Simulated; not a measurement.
# One crystal, many levels of theory: SnH5CBr3N2 (CH(NH2)2SnBr3), part 2 of 2

Aim: the gap of SnH5CBr3N2 (CH(NH2)2SnBr3) at several levels of theory on one structure, with the time that each takes.

Density functionals, hybrids and G0W0, plane waves, PAW. Known limits of the many-body steps: finite bands, screening cutoff and k mesh; no spin-orbit coupling in G0W0.

So far. Step 4 (HSE06 on the 4×4×4 mesh): Over mesh and listed points the gap is 1.957 eV, direct, at k = (0.500, 0.500, 0.500). HSE06 against PBE: 1.957 − 1.412 = +0.545 eV, with the same mesh, files and cutoff, and both edges at the same k points. Step 5 (G0W0@PBE, 4×4×4 mesh, 881 empty bands, screening to 150 …): Over 23 of 36 irreducible mesh points the G0W0 gap is 2.413 eV, direct, at k = (-0.500, -0.500, -0.500). The PBE gap of this run on the mesh is 1.412 eV.

The structure was built from a prototype and need not be the compound's stable phase.

In doubt: masses and optical values from hybrid runs of this build are listed as unsure (step 6), which bears on the screening that GW takes from such a start.

### Step 6. G0W0@HSE06, 4×4×4 mesh, 409 empty bands, screening to 90 eV

This step: G0W0 on HSE06, plane waves, PAW.

input.yaml

```yaml
crystal:
  lattice:
    - [5.9650402997, 0.0139485565, 0.4905424432]
    - [0.0139485565, 5.9770895952, -0.0193469738]
    - [0.4905424432, -0.0193469738, 5.9655557176]
  atoms:
    - { symbol: C, position: [-0.0224595485, 0.9395827893, 0.0243059134] }
    - { symbol: H, position: [-0.0794076576, 0.7749073919, 0.086559174] }
    - { symbol: "N", position: [0.8798313547, 0.0279401068, 0.8647150535] }
    - { symbol: "N", position: [0.138742556, 0.0349695132, 0.1145529407] }
    - { symbol: H, position: [0.7573282442, 0.9427134544, -0.1998994836] }
    - { symbol: H, position: [0.2094024073, 0.9552630306, 0.2365187075] }
    - { symbol: H, position: [0.9273978723, 0.1788159711, 0.7913101401] }
    - { symbol: H, position: [0.207232286, 0.1868091371, 1.0627159899] }
    - { symbol: Sn, position: [0.4927506775, 0.4988571491, 0.5053532406] }
    - { symbol: Br, position: [0.4646301024, 0.5073658856, -0.0255486707] }
    - { symbol: Br, position: [0.4985847295, -0.03278435, 0.498851885] }
    - { symbol: Br, position: [0.0248636346, 0.5004252111, 0.5377023858] }
kpoints:
  mp_grid: { grid: [4, 4, 4] }
hamiltonian:
  xc: hse06
scf:
  occupations: { method: fixed }
gw:
  n_empty_bands: 409
  ecut_chi: 90
  qp_bands: [v4, c4]
  qp_kpoints: band_edges
  screening: { model: contour_deformation }
```

The run is started by

```console
dft run input.yaml --threads 3 --pin off --max-ram 92160MiB --backend cuda --events-out ev --progress --plain --runs-dir out --devices 1 --max-vram 13GiB  # rebuilt from the run's record
```

Numbers of over 12 decimals in the logs are rounded to 6 here.

Output:

```text
GPUs: using 1 of 1 available (devices: 1).
[...]
GPU FFT provider: cuFFT
GPU libraries: cuBLAS 13.8.2, cuFFT 12.4.0, cuSOLVER 12.3.4
Crystal: 12 atoms, lattice volume = 211.251 Å³
Basis set: ecut = 420 eV, 4089 PW (Γ)
Bands: 39, of which v1, the nominal top of the filled ones, is band 27 counted from 1 (26 counted from 0)
Symmetry: 1 space group operations
[...]
k-points: 36 of 64 (time reversal used)
[...]
0    30      7.9898    -7.1872    -3.8169   -11.3020  0.7650     8.2896     8.2877  root
     0    31      8.6215    -4.9305    -3.6599    -8.8128  0.8031     8.8454     8.8439  root
[...]
35    28      4.4554    -7.4702    -3.1392   -10.9179  0.8070     4.7653     4.7639  root
    35    29      4.6621    -7.9268    -3.1568   -11.4160  0.8058     4.9961     4.9944  root
    35    30      4.8844    -8.5080    -3.1753   -12.0283  0.8064     5.2313     5.2294  root
    35    31      6.3284    -8.4352    -3.6674   -13.3285  0.8045     7.5840     7.5543  root
[key lines of the parts left out:]
Free energy (F): -15487.315169 eV
Fermi energy:    2.498455 eV
```

It took 3.9 min on 1 × NVIDIA H100 80GB HBM3 (shared by 6 runs) with 3 threads of AMD EPYC 7R13 (Zen 3), shared host; peak memory 4.1 GiB; 5.5 min of CPU time.

Numbers from this step:

```yaml
bands_summed: 436
rpa_eps_infinity_on_this_mesh_eigenvalues: 3.615, 4.452, 4.495
plane_waves_in_the_screening_matrix: 415
g0w0_gap_over_the_corrected_points: 2.660 eV
k_of_the_valence_top: -0.5, -0.5, -0.5
k_of_the_conduction_bottom: -0.5, -0.5, -0.5
starting_gap_on_the_mesh: 1.957 eV
z_at_the_valence_top: 0.7968
z_at_the_conduction_bottom: 0.8070
least_direct_g0w0_gap_over_the_corrected_points: 2.660 eV
```

Over 22 of 36 irreducible mesh points the G0W0 gap is 2.660 eV, direct, at k = (-0.500, -0.500, -0.500). The HSE06 gap of this run on the mesh is 1.957 eV. The two states that bound the G0W0 gap lie that far apart at the start, so the correction of the gap is 2.660 − 1.957 = +0.703 eV. G0W0@HSE06 against G0W0@PBE with 908 bands: 2.660 − 2.413 = +0.247 eV. The runs also differ in empty bands (881 and 409) and screening cutoff (eV) (150.0 and 90), so how much of this comes from the start alone is not known.

### Step 7. Gap and time by level

Each gap is the least one over the points named; times are wall times on shared hosts, not benchmarks. A G0W0 time includes the run's own self-consistent start. Runs with listed points see these and the mesh alone, so an edge that moves elsewhere is missed. Rows marked * are further runs, not shown as steps, whose inputs differ from the G0W0 step on the same start in the columns given; solver thresholds can differ too. Symmetry makes (0.500, 0.500, 0.500) and (-0.500, -0.500, -0.500) one point.

```csv
level,mesh,"files, cutoff","bands summed, screening",points,gap (eV),valence top,conduction bottom,least direct gap (eV),time
PBE,4×4×4,"soft_2 PAW, 420 eV",-,mesh and path,1.412,"(0.500, 0.500, 0.500)","(0.500, 0.500, 0.500)",1.412,11 s
PBE+SOC,4×4×4,"soft_2 PAW, 420 eV",-,mesh and listed points,1.285,"(0.500, 0.500, 0.500)","(0.500, 0.500, 0.500)",1.285,6.8 s
HSE06,4×4×4,"soft_2 PAW, 420 eV",-,mesh and listed points,1.957,"(0.500, 0.500, 0.500)","(0.500, 0.500, 0.500)",1.957,45 s
G0W0@PBE*,4×4×4,"soft_2 PAW, 420 eV","249, 60 eV",23 of 36 irreducible mesh points,2.222,"(-0.500, -0.500, -0.500)","(-0.500, -0.500, -0.500)",2.222,64 s
G0W0@PBE,4×4×4,"soft_2 PAW, 420 eV","908, 150 eV",23 of 36 irreducible mesh points,2.413,"(-0.500, -0.500, -0.500)","(-0.500, -0.500, -0.500)",2.413,6.7 min
G0W0@HSE06,4×4×4,"soft_2 PAW, 420 eV","436, 90 eV",22 of 36 irreducible mesh points,2.660,"(-0.500, -0.500, -0.500)","(-0.500, -0.500, -0.500)",2.660,3.9 min
```

### Step 8. Summary of results

```json
{
  "PBE, over mesh and path": "1.412 eV",
  "PBE+SOC, over mesh and listed points": "1.285 eV",
  "HSE06, over mesh and listed points": "1.957 eV",
  "G0W0@PBE (908 bands, 4×4×4), over 23 of 36 irreducible mesh points": "2.413 eV",
  "G0W0@HSE06, over 22 of 36 irreducible mesh points": "2.660 eV",
  "known limits": "finite bands, screening cutoff and k mesh; no spin-orbit coupling in G0W0"
}
```

In words: The rows run from 1.285 eV (PBE+SOC) to 2.660 eV (G0W0@HSE06). They differ in bands and screening cutoff of G0W0 and the points over which the gap was sought as well as in level, so only pairs that share these are like for like. PBE+SOC against PBE: 1.285 − 1.412 = −0.127 eV, with the same mesh, set of files (read in its fully relativistic form for the spin-orbit run) and cutoff, and both edges at the same k points. The spin-orbit run sees mesh and listed points alone, so its gap is an upper bound: the coupling can move an edge off these points, the more so as this crystal has no centre of inversion, and the change over the zone, its sign included where it is small, is not known. HSE06 against PBE: 1.957 − 1.412 = +0.545 eV, with the same mesh, files and cutoff, and both edges at the same k points. G0W0@PBE (908 bands, 4×4×4) moves the gap of its own start on the mesh by 2.413 − 1.412 = +1.001 eV, between the same two levels. Both edges that PBE shows over mesh and path lie at k points where levels were corrected. Levels at other points were not corrected, so a lower G0W0 gap elsewhere in the zone is not ruled out. G0W0@HSE06 moves the gap of its own start on the mesh by 2.660 − 1.957 = +0.703 eV, between the same two levels. Both edges that HSE06 shows over mesh and listed points lie at k points where levels were corrected. Levels at other points were not corrected, so a lower G0W0 gap elsewhere in the zone is not ruled out. What spin-orbit coupling does to the G0W0 levels was not computed, so no sum with the G0W0 gap is formed. For G0W0@PBE: from 249 bands and 60 eV to 908 bands and 150 eV the gap moves by 2.413 − 2.222 = +0.191 eV; bands and screening cutoff rise together, so their parts are not told apart. Two runs can't test a law of convergence, so the limit is not known. The other G0W0 rows are shown at one basis each (436 bands), so their distance from the limit is not known here. The G0W0 runs are scalar-relativistic. No pair of G0W0 runs that differ in the mesh alone is shown (4×4×4 is a supercell whose nearest images lie 24 Å apart), so the error from the mesh is not known here. G0W0 is shown with one set of atomic data (soft_2 PAW), so the error from the files is not known here.

[Paths, hosts, dates, memory and timing lines, banners, echoed tables and standing remarks are left out of the program output.]

[Logs are printed without paths, hosts, clocks, repeated set-up lines and the standing remarks that a program may print on its own settings, such as how far it seeks lower states.]

[Runs of the session that timed out or met a known fault of the program may be left out.]

[Cells called generated may have been cut or substituted from an entry of the Crystallography Open Database or the Materials Project.]

[Hosts, paths, dates, database ids (printed as entryN), source tags and the programs' standing remarks are cut or masked in the printed files.]

[Where an RPA ε∞ is given, it is that of the G0W0 mesh and is not shown converged in it. Names of k-points follow the symmetry that the program found, which can be lower than the space group named. Band edges on a path are those of the sampled points; other points can move an edge, and change direct to indirect where valleys lie close.]

[Hybrid gaps are those of their k-mesh and are not shown converged in it.]
